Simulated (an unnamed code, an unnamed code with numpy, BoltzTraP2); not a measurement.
# Carriers in SrCaTe2 (invented, alpha-NaFeO2 type), part 2 of 2

How do electrons and holes move in SrCaTe2 (invented, alpha-NaFeO2 type)? Find the band edges, their curvature and the transport coefficients against doping.

unnamed code; DFT LDA, scalar-relativistic, plane waves, PAW.

So far. Step 6 (Bands over the whole zone): The path shows an indirect gap of 1.31 eV (valence top at Γ, conduction bottom at F). The least direct gap is 2.28 eV. Step 7 (Curvature at the band edges): The refined gap is 1.304 eV, 34 meV under the value on the ground-state mesh, which misses an extremum. Spin–orbit coupling is left out, and with these heavy atoms it can move the edges and change the masses.

### Step 8. Transport from the interpolated bands (continued)

The density of states has structure finer than the step of the table below, so its rows give means over 0.1 eV, whole bins alone (the curve runs from -1.5 to 2.8 eV). Peaks (eV: height): -1.30: 14.9.

The density of states by energy, zero at the valence-band maximum; means over each step:

```tsv
energy (eV)	density of states (states/eV/cell)
-1.4	6.81
-1.3	13.1
-1.2	9.88
-1.1	7.76
-1.0	6.44
-0.9	4.08
-0.8	2.96
-0.7	2.27
-0.6	1.69
-0.5	1.28
-0.4	0.971
-0.3	0.713
-0.2	0.497
-0.1	0.287
0.0	0.0423
0.1	0
0.2	0
0.3	0
0.4	0
0.5	0
0.6	0
0.7	0
0.8	0
0.9	0
1.0	0
1.1	0
1.2	0
1.3	0.0495
1.4	0.234
1.5	0.362
1.6	0.470
1.7	0.576
1.8	0.686
1.9	0.804
2.0	0.912
2.1	1.02
2.2	1.12
2.3	1.24
2.4	1.41
2.5	1.56
2.6	1.72
2.7	1.96
```

Settings: bands on 18×18×18 points, 3248 star functions (5 a point), sums on 120×120×120; no shift of the gap.

The thermal density-of-states mass of electrons, 0.89 mₑ, agrees with 0.87 mₑ from the curvature and the valley count.

### Step 9. BoltzTraP2

BoltzTraP2 reads the same dense bands, as an independent check.

This step: DFT LDA, scalar-relativistic, plane waves, PAW; rigid bands, constant relaxation time (BoltzTraP2 26.3.1).

The run is started by

```console
btp2 -vv -n 2 interpolate -m 5 -e -0.1 -E 0.1 boltztrap.boltztrap
btp2 -vv -n 2 integrate interpolation.bt2 300:1000:300
```

Wall time 5.4 s (2 threads of Arm Neoverse V2, shared host); peak memory 1.3 GiB; 6.6 s of CPU time.

Resolved: 1.6 or more steps of the interpolation mesh to the thermal or Fermi wavevector, and some 400 points in the thermal shell; interpolated between the rows of .condtens and .halltens to the stated doping; y agrees with x. Transport, by row:

```tsv
T (K)	doping (cm^-3, + holes)	mu - E_VBM (eV)	S x (uV/K)	S z (uV/K)	sigma/tau x (1/(Ω m s))	sigma/tau z (1/(Ω m s))	kappa_e/tau x (W/(m K s))	kappa_e/tau z (W/(m K s))	R_H xyz, B along z (cm³/C)	resolved by the mesh
300	-1.00e21	1.68	-25.8	-27	6.99e19	7.05e19	5.00e14	5.05e14	-0.00537	yes
300	-3.00e20	1.479	-59.4	-59.1	2.30e19	2.34e19	1.58e14	1.61e14	-0.0179	yes
300	-1.00e20	1.385	-111.9	-111.7	7.95e18	8.17e18	5.13e13	5.23e13	-0.0546	no
300	-3.00e19	1.326	-191.4	-192.2	2.48e18	2.53e18	1.45e13	1.48e13	-0.18	yes
300	-1.00e19	1.289	-278.5	-279.7	8.36e17	8.52e17	4.72e12	4.78e12	-0.537	yes
300	-1.00e18	1.226	-473.2	-474.7	8.42e16	8.55e16	4.65e11	4.71e11	-5.35	no
300	1.00e18	0.0704	499.4	478.1	5.08e16	5.72e16	2.93e11	3.49e11	8.83	yes
300	1.00e19	0.0076	304.6	288.1	5.09e17	5.54e17	2.93e12	3.36e12	0.885	yes
300	3.00e19	-0.0274	216.4	205.5	1.53e18	1.60e18	8.85e12	9.72e12	0.294	yes
300	1.00e20	-0.0796	129	126.7	5.03e18	5.01e18	3.09e13	3.16e13	0.0869	yes
300	3.00e20	-0.159	70.9	70.6	1.44e19	1.41e19	9.45e13	9.45e13	0.0281	yes
300	1.00e21	-0.3155	32.7	35.5	4.03e19	4.00e19	2.86e14	2.85e14	0.00847	yes
600	-1.00e21	1.674	-54.3	-54.8	6.88e19	6.95e19	9.42e14	9.57e14	-0.00539	yes
600	-3.00e20	1.466	-111	-110	2.26e19	2.29e19	2.84e14	2.89e14	-0.018	yes
600	-1.00e20	1.358	-183.9	-183.2	7.78e18	7.95e18	9.16e13	9.30e13	-0.0542	yes
600	-3.00e19	1.276	-278	-277.7	2.37e18	2.42e18	2.69e13	2.73e13	-0.181	yes
600	-1.00e19	1.214	-369.7	-369.5	7.96e17	8.13e17	8.90e12	9.01e12	-0.542	yes
600	-1.00e18	1.092	-566.7	-566.6	7.98e16	8.15e16	8.85e11	8.95e11	-5.41	yes
600	1.00e18	0.2118	592.4	586.5	4.86e16	4.96e16	5.28e11	5.58e11	8.69	yes
600	1.00e19	0.0908	394.9	389.7	4.85e17	4.94e17	5.30e12	5.57e12	0.868	yes
600	3.00e19	0.0297	302.4	298.3	1.45e18	1.46e18	1.60e13	1.66e13	0.289	yes
600	1.00e20	-0.0469	205.6	203.7	4.76e18	4.75e18	5.41e13	5.51e13	0.0861	yes
600	3.00e20	-0.1409	128.2	128.3	1.36e19	1.35e19	1.65e14	1.65e14	0.0284	yes
600	1.00e21	-0.3046	68.6	69.2	3.91e19	3.89e19	5.29e14	5.24e14	0.00852	yes
900	-1.00e21	1.663	-80.5	-80.9	6.76e19	6.84e19	1.33e15	1.35e15	-0.0054	yes
900	-3.00e20	1.443	-150.8	-150.2	2.20e19	2.24e19	3.93e14	4.00e14	-0.018	yes
900	-1.00e20	1.316	-232.4	-231.7	7.55e18	7.69e18	1.28e14	1.30e14	-0.0542	yes
900	-3.00e19	1.207	-330.9	-330.2	2.29e18	2.34e18	3.81e13	3.87e13	-0.181	yes
900	-1.00e19	1.117	-423.9	-423.3	7.66e17	7.81e17	1.26e13	1.28e13	-0.542	yes
900	-1.00e18	0.9366	-620.7	-620.1	7.68e16	7.84e16	1.36e12	1.38e12	-5.41	yes
900	1.00e18	0.3771	645.9	643.5	4.54e16	4.56e16	9.13e11	9.27e11	8.65	yes
900	1.00e19	0.1971	450.5	448.3	4.53e17	4.54e17	7.39e12	7.48e12	0.868	yes
900	3.00e19	0.1087	357	355.1	1.35e18	1.35e18	2.22e13	2.24e13	0.289	yes
900	1.00e20	0.0045	257.4	256.3	4.44e18	4.43e18	7.43e13	7.43e13	0.0866	yes
900	3.00e20	-0.1095	173.8	173.5	1.28e19	1.27e19	2.24e14	2.21e14	0.0288	yes
900	1.00e21	-0.2855	101.2	100.6	3.74e19	3.72e19	7.23e14	7.00e14	0.00864	yes
```

Where its mesh resolves the carriers it lies within 2 µV/K of the own sums, in the mean over directions.

### Step 10. What came out

```yaml
gap: 1.304 eV, indirect
valence_band_maximum: Γ
conduction_band_minimum: F
electron_masses_m: 0.231, 0.236, 1.36
electron_valleys: 3
hole_masses_along_100_from_the_top_branch_down_m: 0.521, 0.606, 0.153
hole_masses_along_001_from_the_top_branch_down_m: 0.157, 0.536, 0.536
seebeck_coefficient_at_300_k_n_type_1e19_cm_minus3_x_y_z: -280, -280, -281 µV/K
seebeck_coefficient_at_300_k_p_type_1e19_cm_minus3_x_y_z: 305, 305, 290 µV/K
```

In words: SrCaTe2 (invented, alpha-NaFeO2 type) has an indirect gap of 1.30 eV at this level, from Γ to F, with conductivity masses of 0.32 mₑ (from the curvature) for electrons and 0.54 mₑ (thermal average) for holes. The conduction valley is strongly anisotropic: its heaviest mass is 5.9 times its lightest. At 1e20 cm⁻³ and 300 K the power factor over τ is larger for electrons, by a factor of 1.2; equal relaxation times are assumed, which favours heavy bands. BoltzTraP2 and the finer own interpolation differ by 0 µV/K in the median over 34 shared points, 1 at most. Between 1e17 and 1e18 cm⁻³ the Seebeck coefficient of holes falls by 198 µV/K, the (k/e) ln 10 = 198 µV/K a decade of a non-degenerate gas. Semilocal functionals usually give gaps that are too small, and light masses that are too light along with them. Spin–orbit coupling is left out, which can shift and split bands of the heavier elements. The structure was built on a prototype and is not known to exist; its stability against other structures was not tested.

[Launcher and loader lines and one remark on files are left out of these logs.]

[Logs are printed without paths, hosts, clocks, repeated set-up lines and the standing remarks that a program may print on its own settings, such as how far it seeks lower states.]

[Hosts, paths, dates, database ids (printed as entryN), source tags and the programs' standing remarks are cut or masked in the printed files.]
